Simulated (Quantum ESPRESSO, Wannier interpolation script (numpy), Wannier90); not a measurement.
# honeycomb sheet of Si: intrinsic spin Hall effect, part 3 of 3

How well does honeycomb sheet of Si turn a charge current into a spin current?

Quantum ESPRESSO and Wannier90; PBE, plane waves, spinors with spin–orbit coupling; Wannier interpolation.

So far. Step 10 (Interpolation on dense meshes): On the meshes from coarse to fine the spin Hall component z:xy at 100 K reads 0.030, 0.162 and 0.117 (hbar/e) e²/h. The last step changes it by about 38 %, so the sum is not converged. Step 10 (Interpolation on dense meshes): The lowest 8 bands of the model come within 66 meV of the next, too close against the model's miss for its index to be trusted.

## (10) Interpolation on dense meshes (continued)

Level of this step: Wannier interpolation of PBE plane-wave DFT on spinors with spin-orbit coupling, PseudoDojo norm-conserving fully relativistic potentials; rigid bands, intrinsic parts (Wannier interpolation script (numpy)).

T = 100 K, mesh [156, 156, 1]. Table of spin Hall conductivity, z:xy by shift of the Fermi energy, zero at the neutral filling:

| shift of the Fermi energy (eV) | spin Hall conductivity, z:xy ((hbar/e) e²/h) |
| --- | --- |
| -1.50 | 0.103 |
| -1.35 | 0.242 |
| -1.20 | 0.045 |
| -1.05 | 0.001 |
| -0.95 | 0.001 |
| -0.80 | 0.001 |
| -0.65 | 0.001 |
| -0.50 | 0.002 |
| -0.35 | 0.002 |
| -0.20 | 0.004 |
| -0.05 | 0.024 |
| 0.00 | 0.117 |
| 0.05 | 0.023 |
| 0.20 | 0.004 |
| 0.35 | 0.002 |
| 0.50 | 0.002 |
| 0.65 | 0.001 |
| 0.80 | 0.004 |
| 0.95 | 0.007 |
| 1.05 | 0.008 |
| 1.20 | 0.008 |
| 1.35 | 0.006 |
| 1.50 | 0.005 |

## (11) Spin Hall conductivity by postw90

postw90 gives one component by its own formula, as a check of size and sign.

Input file w.win:

```
(the same file with)
berry = true
berry_task = shc
shc_method = qiao
berry_kmesh = 48 48 1
shc_alpha = 1
shc_beta = 2
shc_gamma = 3
kubo_adpt_smr = false
kubo_smr_fixed_en_width = 0.1
fermi_energy_min = -3.0983
fermi_energy_max = -1.0983
fermi_energy_step = 0.1
```

Command:

```sh
$ OMP_NUM_THREADS=1 mpirun -n 4 postw90.x w > shc.out
```

The log of the run:

```text
[excerpt: banners, tables of k-points and intermediate centres left out]
                                    SYSTEM
                                    ------
                              Lattice Vectors (Ang)
                    a_1     3.870682   0.000000   0.000000
                    a_2    -1.935341   3.352109   0.000000
                    a_3     0.000000   0.000000  13.700000
                   Unit Cell Volume:     177.75675  (Ang^3)
                        Reciprocal-Space Vectors (Ang^-1)
                    b_1     1.623276   0.937199  -0.000000
                    b_2     0.000000   1.874398   0.000000
                    b_3     0.000000  -0.000000   0.458627
 *----------------------------------------------------------------------------*
 |   Site       Fractional Coordinate          Cartesian Coordinate (Ang)     |
 +----------------------------------------------------------------------------+
 | si   1   0.33333   0.66667   0.51622   |   -0.00000   2.23474   7.07216    |
 | si   2   0.66667   0.33333   0.48378   |    1.93534   1.11737   6.62784    |
 *----------------------------------------------------------------------------*
 *-------------------------------- POSTW90 -----------------------------------*
 |  Number of Wannier Functions               :                16             |
 |  Number of electrons per state             :                 1             |
 |  Scissor shift applied to conduction bands :             0.000             |
 |  Number of valence bands                   :       not defined             |
 |  Fermi energy     :      21 steps from   -3.098 to   -1.098 eV             |
 |  Output verbosity (1=low, 5=high)          :                 1             |
 |  Timing Level (1=low, 5=high)              :                 1             |
[... cut ...]
 | Completeness relation is fully satisfied [Eq. (B1), PRB 56, 12847 (1997)]  |
 +----------------------------------------------------------------------------+
 |                  b_k Vectors (Ang^-1) and Weights (Ang^2)                  |
 |                  ----------------------------------------                  |
 |            No.         b_k(x)      b_k(y)      b_k(z)        w_b           |
 |            ---        --------------------------------     --------        |
 +----------------------------------------------------------------------------+
 |                           b_k Directions (Ang^-1)                          |
 |                           -----------------------                          |
 |            No.           x           y           z                         |
 |            ---        --------------------------------                     |
 +----------------------------------------------------------------------------+
 Reading restart information from file w.chk :
 written on   at 23:28:10 ... done
 Reading overlaps from w.mmn in get_AA_R
 Computed and read Wannier centres different. This can happen for guiding_centres=T
 Reading spin matrices from w.spn in get_SS_R : Created
 Reading spin matrices from w.spn in get_SHC_R : Created
 Reading overlaps from w.mmn in get_SHC_R
 Properties calculated in module  b e r r y
   * Spin Hall Conductivity
     Qiao's SHC (Phys.Rev.B 98.214402)
     Fermi energy scan
 Calculation started
   k-points       wall      diff
 Interpolation grid: 48 48 1
 Using fixed smearing
       fixed smearing width    0.100 eV
 Output data files related to Spin Hall conductivity:
   * w-shc-fermiscan.dat
 All done: postw90 exiting
```

T = 0 K, mesh [48, 48, 1]. The spin Hall conductivity, z:xy by shift of the Fermi energy, zero at the Fermi energy typed for the model:

| shift of the Fermi energy (eV) | spin Hall conductivity, z:xy ((hbar/e) e²/h) |
| --- | --- |
| -1.000 | 0.002 |
| -0.900 | 0.003 |
| -0.800 | 0.003 |
| -0.700 | 0.003 |
| -0.600 | 0.003 |
| -0.500 | 0.004 |
| -0.400 | 0.004 |
| -0.300 | 0.005 |
| -0.200 | 0.006 |
| -0.100 | 0.011 |
| 0.000 | 0.011 |
| 0.100 | 0.007 |
| 0.200 | 0.005 |
| 0.300 | 0.004 |
| 0.400 | 0.004 |
| 0.500 | 0.003 |
| 0.600 | 0.003 |
| 0.700 | 0.004 |
| 0.800 | 0.006 |
| 0.900 | 0.007 |
| 1.000 | 0.009 |

The scan is centred on the Fermi energy typed for the model. At zero temperature and on this coarse mesh it is a rough check: at zero shift it gives 0.011 against 0.117 from the script's dense sum, whose Fermi energy is moved by -43 meV.

## (12) Results

* spin Hall conductivity z:xy (spin:current,field) at 100 K: 0.117 (hbar/e) e²/h
* Wannier functions: 16, miss along the path 39 meV r.m.s. near the Fermi energy

The spin Hall conductivity z:xy is 0.117 (hbar/e) e²/h. In doubt: the spin Hall value (not converged in the mesh). Only the intrinsic part is computed; wherever there are carriers, scattering adds side-jump and skew parts of either sign.

[Logs and program files are shortened in this print: banners, set-up blocks, solver, clock and traceback lines can be left out without a mark of their own.]

[Logs are printed without paths, hosts, clocks, repeated set-up lines and the standing remarks that a program may print on its own settings, such as how far it seeks lower states.]

[Hosts, paths, dates, database ids (printed as entryN), source tags and the programs' standing remarks are cut or masked in the printed files.]

[Where a cell is said to come from a database of computed structures, the database is the Materials Project.]

[Lattice constants of own cells that a recipe calls measured were typed without a cited source.]

[This study's Quantum ESPRESSO runs used version 7.5.]
